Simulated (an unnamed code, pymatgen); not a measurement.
# LiBiCl3: calculated diffraction lines

Space group Pm-3m (no. 221), a = 5.6484 Å.

| site | atom | x | y | z |
| --- | --- | --- | --- | --- |
| 1b | Bi | 1/2 | 1/2 | 1/2 |
| 3c | Cl | 0 | 1/2 | 1/2 |
| 1a | Li | 0 | 0 | 0 |

The structure is made up (other elements in a known structure type) and was relaxed with DFT (PBE) in that symmetry; it need not be stable.

Predict the lines for Co Kα (mean) X-rays, λ = 1.79026 Å, 10° to 80° (all lines), with no thermal factor.

```
2θ (°)   d (Å)      I       hkl
18.237  5.6484  100.0       100
25.902  3.9940   46.1       110
31.863  3.2611    4.9       111
36.957  2.8242   32.9       200
41.509  2.5260   52.7       210
45.683  2.3059   22.7       211
53.261  1.9970   22.9       220
56.774  1.8828   27.0  221, 300
60.151  1.7862   10.8       310
63.418  1.7031    3.2       311
66.593  1.6305    7.8       222
69.695  1.5666   12.0       320
72.735  1.5096   12.9       321
78.677  1.4121    3.8       400
```

The strongest lines are 100 at 18.24°, 210 at 41.51° and 110 at 25.90°. Calculated with pymatgen: kinematic powder X-ray diffraction, neutral independent atoms without anomalous dispersion, Lorentz-polarisation factor of an unpolarised beam without monochromator.

Intensity goes as |F|² × multiplicity × Lorentz-polarisation factor, with F = Σ f exp(−B s²) × Σ exp 2πi(hx + ky + lz) over the elements, s = sin θ/λ (f in electrons):

| hkl | s (Å⁻¹) | Bi: f·T × phase sum | Cl: f·T × phase sum | Li: f·T × phase sum | abs F | m | LP | I |
| --- | --- | --- | --- | --- | --- | --- | --- | --- |
| 100 | 0.089 | 79.29 × (-1.00) | 15.57 × (-1.00) | 2.32 × (1.00) | 92.5 | 6 | 76.7 | 100.0 |
| 321 | 0.331 | 60.10 × (1.00) | 9.01 × (-1.00) | 1.46 × (1.00) | 52.5 | 48 | 3.8 | 12.9 |
| 210 | 0.198 | 70.41 × (-1.00) | 12.05 × (-1.00) | 1.74 × (1.00) | 80.7 | 24 | 13.3 | 52.7 |

For 100, |F| is 72 % of what all atoms in phase would give; for 321 it is 59 %.

Measured cost of the runs behind these results (LiBiCl3), all on 4 threads of Arm Neoverse V2, shared host:

| program | run | level | atoms | k-mesh | cutoff | wall time |
| --- | --- | --- | --- | --- | --- | --- |
| pymatgen | X-ray powder pattern | – | – | – | – | 1.2 s |
| unnamed code | cell relaxation | PBE | 5 | 5×5×5 | 420 eV | 4.1 s |

[Logs are printed without paths, hosts, clocks, repeated set-up lines and the standing remarks that a program may print on its own settings, such as how far it seeks lower states.]

[A formula made up here can match a known compound.]
